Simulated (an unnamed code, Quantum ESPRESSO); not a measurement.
# Screening and band shifts of honeycomb PbTe, 1 layer, part 2 of 7

Aim: how honeycomb PbTe, 1 layer screens a field along its normal, and what the field does to its bands.

Quantum ESPRESSO 7.5; plane-wave DFT, vdW-DF-cx, GBRV ultrasoft pseudopotentials made under PBE; geometry and cross-check by the unnamed code with PAW datasets.

So far: The starting structure; Relaxation with the unnamed code.

## (3) Ground state: no field

The zero-field run is the reference. tefield and dipfield are on already, so that all runs share k-points and boundary.

Level of this step: plane-wave DFT, vdW-DF-cx, GBRV ultrasoft pseudopotentials made under PBE (Quantum ESPRESSO 7.5). input_dft overrides the functional of the files.

f0.in reads:

```
&control
  prefix = 'f0'
  outdir = './out'
  pseudo_dir = './pseudo'
  calculation = 'scf'
  tprnfor = .true.
  tefield = .true.
  dipfield = .true.
/
&system
  ibrav = 0
  nat = 2
  ntyp = 2
  ecutwfc = 40
  ecutrho = 200
  input_dft = 'vdw-df-cx'
  occupations = 'smearing'
  smearing = 'fd'
  degauss = 0.004
  edir = 3
  emaxpos = 0.97
  eopreg = 0.04
  eamp = 0.0
/
&electrons
  conv_thr = 1e-09
  mixing_beta = 0.4
  electron_maxstep = 120
  mixing_mode = 'plain'
/
ATOMIC_SPECIES
  Te  127.6000  te_pbe_v1.uspp.F.UPF
  Pb  207.2000  pb_pbe_v1.uspp.F.UPF
CELL_PARAMETERS angstrom
  4.33985851211614 0.00000000000000 0.00000000000000
  -2.16992925605807 3.75842772032271 -0.00000000000000
  0.00000000000000 0.00000000000000 18.70000000000000
ATOMIC_POSITIONS crystal
  Te  0.666666666667 0.333333333333 0.455019670102
  Pb  0.333333333333 0.666666666667 0.544980329898
K_POINTS automatic
  6 6 1 0 0 0
```

Command:

```
> OMP_NUM_THREADS=1 mpirun -n 4 pw.x -nk 2 -in f0.in > f0.out
```

The log of the run:

```text
Program PWSCF v.7.5 starts
[citation notice left out]

     Parallel version (MPI & OpenMP), running on       4 processor cores
     Number of MPI processes:                 4
     Threads/MPI process:                     1

     MPI processes distributed on     1 nodes
[...]
Current dimensions of program PWSCF are:
     Max number of different atomic species (ntypx) = 10
     Max number of k-points (npk) =  40000
     Max angular momentum in pseudopotentials (lmaxx) =  4
     Presently no symmetry can be used with electric field

     IMPORTANT: XC functional enforced from input :
     Exchange-correlation= VDW-DF-CX
                           (   1   4  27   0   1   0   0)
     Any further DFT definition will be discarded
     Please, verify this is what you really want

     K-points division:     npool     =       2
     R & G space division:  proc/nbgrp/npool/nimage =       2
     Subspace diagonalization in iterative solution of the eigenvalue problem:
     a serial algorithm will be used

     Parallelization info
     --------------------
     sticks:   dense  smooth     PW     G-vecs:    dense   smooth      PW
     Min         462     372    120                49178    35252    6171
     Max         463     373    121                49189    35271    6172
     Sum         925     745    241                98367    70523   12343

     Using Slab Decomposition

     bravais-lattice index     =            0
     lattice parameter (alat)  =       8.2011  a.u.
     unit-cell volume          =    2058.3536 (a.u.)^3
     number of atoms/cell      =            2
     number of atomic types    =            2
     number of electrons       =        20.00
     number of Kohn-Sham states=           14
     kinetic-energy cutoff     =      40.0000  Ry
     charge density cutoff     =     200.0000  Ry
     scf convergence threshold =      1.0E-09
     mixing beta               =       0.4000
     number of iterations used =            8  plain     mixing
     Exchange-correlation= VDW-DF-CX
                           (   1   4  27   0   1   0   0)

     celldm(1)=   8.201144  celldm(2)=   0.000000  celldm(3)=   0.000000
     celldm(4)=   0.000000  celldm(5)=   0.000000  celldm(6)=   0.000000

     crystal axes: (cart. coord. in units of alat)
               a(1) = (   1.000000   0.000000   0.000000 )
               a(2) = (  -0.500000   0.866025  -0.000000 )
               a(3) = (   0.000000   0.000000   4.308896 )

     reciprocal axes: (cart. coord. in units 2 pi/alat)
               b(1) = (  1.000000  0.577350 -0.000000 )
               b(2) = (  0.000000  1.154701  0.000000 )
               b(3) = ( -0.000000  0.000000  0.232078 )

     PseudoPot. # 1 for Te read from file:
     ./pseudo/te_pbe_v1.uspp.F.UPF
     Pseudo is Ultrasoft + core correction, Zval =  6.0
     Generated by new atomic code, or converted to UPF format
     Using radial grid of  891 points,  5 beta functions with:
                l(1) =   0
                l(2) =   0
                l(3) =   1
                l(4) =   1
                l(5) =   2
     Q(r) pseudized with  6 coefficients,  rinner =    1.800   1.800   1.800
                                                       1.800   1.800

     PseudoPot. # 2 for Pb read from file:
     ./pseudo/pb_pbe_v1.uspp.F.UPF
     Pseudo is Ultrasoft + core correction, Zval = 14.0
     Generated by new atomic code, or converted to UPF format
     Using radial grid of  899 points,  6 beta functions with:
                l(1) =   0
                l(2) =   0
                l(3) =   1
                l(4) =   1
                l(5) =   2
                l(6) =   2
     Q(r) pseudized with  6 coefficients,  rinner =    1.000   1.000   1.000
                                                       1.000   1.000

     atomic species   valence    mass     pseudopotential
     Te                6.00   127.60000     Te( 1.00)
     Pb               14.00   207.20000     Pb( 1.00)

     No symmetry found

   Cartesian axes

     site n.     atom                  positions (alat units)
         1        Te     tau(   1) = (   0.5000000   0.2886751   1.9606325  )
         2        Pb     tau(   2) = (  -0.0000000   0.5773503   2.3482637  )

     number of k points=    20  Fermi-Dirac smearing, width (Ry)=  0.0040
                       cart. coord. in units 2pi/alat
        k(    1) = (   0.0000000   0.0000000   0.0000000), wk =   0.0555556
        k(    2) = (   0.0000000   0.1924501   0.0000000), wk =   0.1111111
        k(    3) = (   0.0000000   0.3849002   0.0000000), wk =   0.1111111
        k(    4) = (   0.0000000  -0.5773503   0.0000000), wk =   0.0555556
        k(    5) = (   0.1666667   0.0962250   0.0000000), wk =   0.1111111
        k(    6) = (   0.1666667   0.2886751   0.0000000), wk =   0.1111111
        k(    7) = (   0.1666667   0.4811252   0.0000000), wk =   0.1111111
        k(    8) = (   0.1666667  -0.4811252   0.0000000), wk =   0.1111111
        k(    9) = (   0.1666667  -0.2886751   0.0000000), wk =   0.1111111
        k(   10) = (   0.1666667  -0.0962250   0.0000000), wk =   0.1111111
[...]
k(   20) = (  -0.5000000  -0.8660254   0.0000000), wk =   0.0555556

     Dense  grid:    98367 G-vectors     FFT dimensions: (  40,  40, 160)

     Smooth grid:    70523 G-vectors     FFT dimensions: (  36,  36, 144)

     Check: negative core charge=   -0.000003

     Initial potential from superposition of free atoms

     starting charge      19.9974, renormalised to      20.0000

     negative rho (up, down):  1.770E-02 0.000E+00

     %%%%%%%%%%%%%%%%%%%%%%%%%%%%%%%%%%%%%%%%%%%%%%%%%%%%%%%%%%%%%%%%%%%%%%%%
     %                                                                      %
     % You are using vdW-DF, which was implemented by the Thonhauser group. %
     % Please cite the following two papers that made this development      %
     % possible and the two reviews that describe the various versions:     %
     %                                                                      %
     %   T. Thonhauser et al., PRL 115, 136402 (2015).                      %
     %   T. Thonhauser et al., PRB 76, 125112 (2007).                       %
     %   K. Berland et al., Rep. Prog. Phys. 78, 066501 (2015).             %
     %   D.C. Langreth et al., J. Phys.: Condens. Matter 21, 084203 (2009). %
     %                                                                      %
[...]

     total energy              =    -190.17099995 Ry
     estimated scf accuracy    <       0.10707426 Ry

     iteration #  2     ecut=    40.00 Ry     beta= 0.40
[...]
negative rho (up, down):  1.782E-02 0.000E+00

[...]
Dipole                0.1566 Ry au,          0.3980 Debye
[...]
total energy              =    -190.15766323 Ry
     estimated scf accuracy    <       0.48577874 Ry

     iteration #  3     ecut=    40.00 Ry     beta= 0.40
[...]
negative rho (up, down):  1.813E-02 0.000E+00

[...]
Dipole                0.2266 Ry au,          0.5761 Debye
[...]
total energy              =    -190.21176491 Ry
     estimated scf accuracy    <       0.00709896 Ry

     iteration #  4     ecut=    40.00 Ry     beta= 0.40
[...]
negative rho (up, down):  1.824E-02 0.000E+00

[...]
Dipole                0.2291 Ry au,          0.5823 Debye
[...]
total energy              =    -190.21273065 Ry
     estimated scf accuracy    <       0.00038191 Ry

     iteration #  5     ecut=    40.00 Ry     beta= 0.40
[...]
negative rho (up, down):  1.845E-02 0.000E+00

[...]
Dipole                0.2336 Ry au,          0.5937 Debye
[...]
total energy              =    -190.21314508 Ry
     estimated scf accuracy    <       0.00014284 Ry

     iteration #  6     ecut=    40.00 Ry     beta= 0.40
[...]
negative rho (up, down):  1.886E-02 0.000E+00

[...]
Dipole                0.2356 Ry au,          0.5987 Debye
[...]
total energy              =    -190.21314114 Ry
     estimated scf accuracy    <       0.00004183 Ry

     iteration #  7     ecut=    40.00 Ry     beta= 0.40
[...]
negative rho (up, down):  1.892E-02 0.000E+00

[...]
Dipole                0.2343 Ry au,          0.5955 Debye
[...]
total energy              =    -190.21314872 Ry
     estimated scf accuracy    <       0.00000447 Ry

     iteration #  8     ecut=    40.00 Ry     beta= 0.40
[...]
negative rho (up, down):  1.896E-02 0.000E+00

[...]
Dipole                0.2340 Ry au,          0.5947 Debye
[...]
total energy              =    -190.21315298 Ry
     estimated scf accuracy    <       0.00000035 Ry

     iteration #  9     ecut=    40.00 Ry     beta= 0.40
[...]
negative rho (up, down):  1.898E-02 0.000E+00

[...]
Dipole                0.2345 Ry au,          0.5960 Debye
[...]
total energy              =    -190.21315286 Ry
     estimated scf accuracy    <       0.00000043 Ry

     iteration # 10     ecut=    40.00 Ry     beta= 0.40
[...]
negative rho (up, down):  1.899E-02 0.000E+00

[...]
Dipole                0.2344 Ry au,          0.5959 Debye
[...]
total energy              =    -190.21315287 Ry
     estimated scf accuracy    <       0.00000003 Ry

     iteration # 11     ecut=    40.00 Ry     beta= 0.40
[...]
negative rho (up, down):  1.899E-02 0.000E+00

[...]
Dipole                0.2344 Ry au,          0.5957 Debye
[...]
total energy              =    -190.21315292 Ry
     estimated scf accuracy    <       0.00000001 Ry

     iteration # 12     ecut=    40.00 Ry     beta= 0.40
[...]
negative rho (up, down):  1.900E-02 0.000E+00

[...]
Dipole                0.2344 Ry au,          0.5957 Debye
[...]
total energy              =    -190.21315286 Ry
     estimated scf accuracy    <          4.7E-09 Ry

     iteration # 13     ecut=    40.00 Ry     beta= 0.40
[...]
negative rho (up, down):  1.900E-02 0.000E+00

[...]
Dipole                0.2344 Ry au,          0.5959 Debye
[...]
End of self-consistent calculation

          k = 0.0000 0.0000 0.0000 (  8849 PWs)   bands (ev):

   -18.6639 -18.6639 -18.6162 -18.6162 -18.6132 -13.4537  -8.9919  -2.7106
    -2.4656  -2.4656  -0.8913   1.1096   1.1637   1.1637

          k = 0.0000 0.1925 0.0000 (  8788 PWs)   bands (ev):

   -18.6716 -18.6562 -18.6219 -18.6161 -18.6071 -13.2297  -9.0731  -3.6964
    -2.7973  -2.6260  -0.4065   0.8798   1.4165   1.4909

          k = 0.0000 0.3849 0.0000 (  8774 PWs)   bands (ev):

   -18.6890 -18.6436 -18.6309 -18.6128 -18.5948 -12.6544  -9.4729  -4.6277
    -3.3123  -3.0028  -0.5882   1.0108   1.5800   2.2178

          k = 0.0000-0.5774 0.0000 (  8826 PWs)   bands (ev):

   -18.6982 -18.6397 -18.6348 -18.6087 -18.5886 -12.2326  -9.8795  -4.7405
    -3.5255  -3.4455  -0.3232   0.6196   1.5597   3.0105

          k = 0.1667 0.0962 0.0000 (  8788 PWs)   bands (ev):

   -18.6716 -18.6562 -18.6219 -18.6161 -18.6071 -13.2297  -9.0731  -3.6964
    -2.7973  -2.6260  -0.4065   0.8798   1.4165   1.4909

          k = 0.1667 0.2887 0.0000 (  8794 PWs)   bands (ev):

   -18.6816 -18.6489 -18.6268 -18.6165 -18.5977 -12.8236  -9.3210  -4.2964
    -3.7048  -2.7144  -0.1196   0.9649   1.3275   2.0389

[...]
the Fermi energy is    -1.6553 ev

!    total energy              =    -190.21315283 Ry
     estimated scf accuracy    <          2.3E-10 Ry
     smearing contrib. (-TS)   =      -0.00000001 Ry
     internal energy E=F+TS    =    -190.21315283 Ry

     The total energy is F=E-TS. E is the sum of the following terms:
     one-electron contribution =    -395.08455960 Ry
     hartree contribution      =     202.88568014 Ry
     xc contribution           =     -77.24449230 Ry
     ewald contribution        =      79.22988341 Ry
     electric field correction =       0.00033553 Ry

     convergence has been achieved in  13 iterations

     negative rho (up, down):  1.900E-02 0.000E+00

     Forces acting on atoms (cartesian axes, Ry/au):

     atom    1 type  1   force =    -0.00000009   -0.00000001    0.00561670
     atom    2 type  2   force =     0.00000009    0.00000001   -0.00561670

     Total force =     0.007943     Total SCF correction =     0.000090

[...]
=------------------------------------------------------------------------------=
   JOB DONE.
=------------------------------------------------------------------------------=
[...]
[key lines of the parts left out:]
Dipole field          0.0014 Ry au,
```

Hardware: 4 MPI ranks of Arm Neoverse N1, shared host.

Numbers from this step:

```
free energy                          : -2587.9818 eV
Fermi energy                         : -1.655 eV
dipole along the normal              : 0.1241 e·Å
valence top, on the run's zero       : -2.466 eV
conduction bottom, on the run's zero : -0.8913 eV
gap by band count                    : 1.574 eV
```

The run needed 13 iterations to bring the estimated error under 1e-09 Ry; the largest force on any atom, held or free, is 0.14 eV/Å.

## (4) Potential by pp.x

The vacuum level is read from the electrostatic potential (plot_num = 11), averaged over planes.

f0.pot.in reads:

```
&inputpp
  prefix = 'f0'
  outdir = './out'
  filplot = 'f0.pot.dat'
  plot_num = 11
/
```

Command:

```
> OMP_NUM_THREADS=1 mpirun -n 4 pp.x -in f0.pot.in > f0.pot.out
```

Hardware: 4 MPI ranks.

Numbers from this step:

| Quantity | Value |
| --- | --- |
| slope of the potential above | 3.51e-4 eV/Å |
| upper vacuum line continued to the top atoms, over the valence top | 4.425 eV |
| slope of the potential below | -8.11e-5 eV/Å |
| lower vacuum line continued to the bottom atoms, over the valence top | 5.803 eV |
| vacuum level at the upper face over the valence top of the mesh | 4.427 eV |
| vacuum level at the lower face over the valence top of the mesh | 5.803 eV |

The vacuum is flat to 0.4 meV/Å, so its level is well defined. Inside the slab the curve depends on the local part of the pseudopotentials; only the vacuum level has a meaning of its own.

(Continued in part 3 of 7.)

[Logs are printed without paths, hosts, clocks, repeated set-up lines and the standing remarks that a program may print on its own settings, such as how far it seeks lower states.]

[Hosts, paths, dates, database ids (printed as entryN), source tags and the programs' standing remarks are cut or masked in the printed files.]

[Maps of the electrostatic potential energy from the unnamed code leave out the sawtooth potential of an applied field or a dipole correction, so their vacuum need not be flat; planar profiles and work functions include it.]
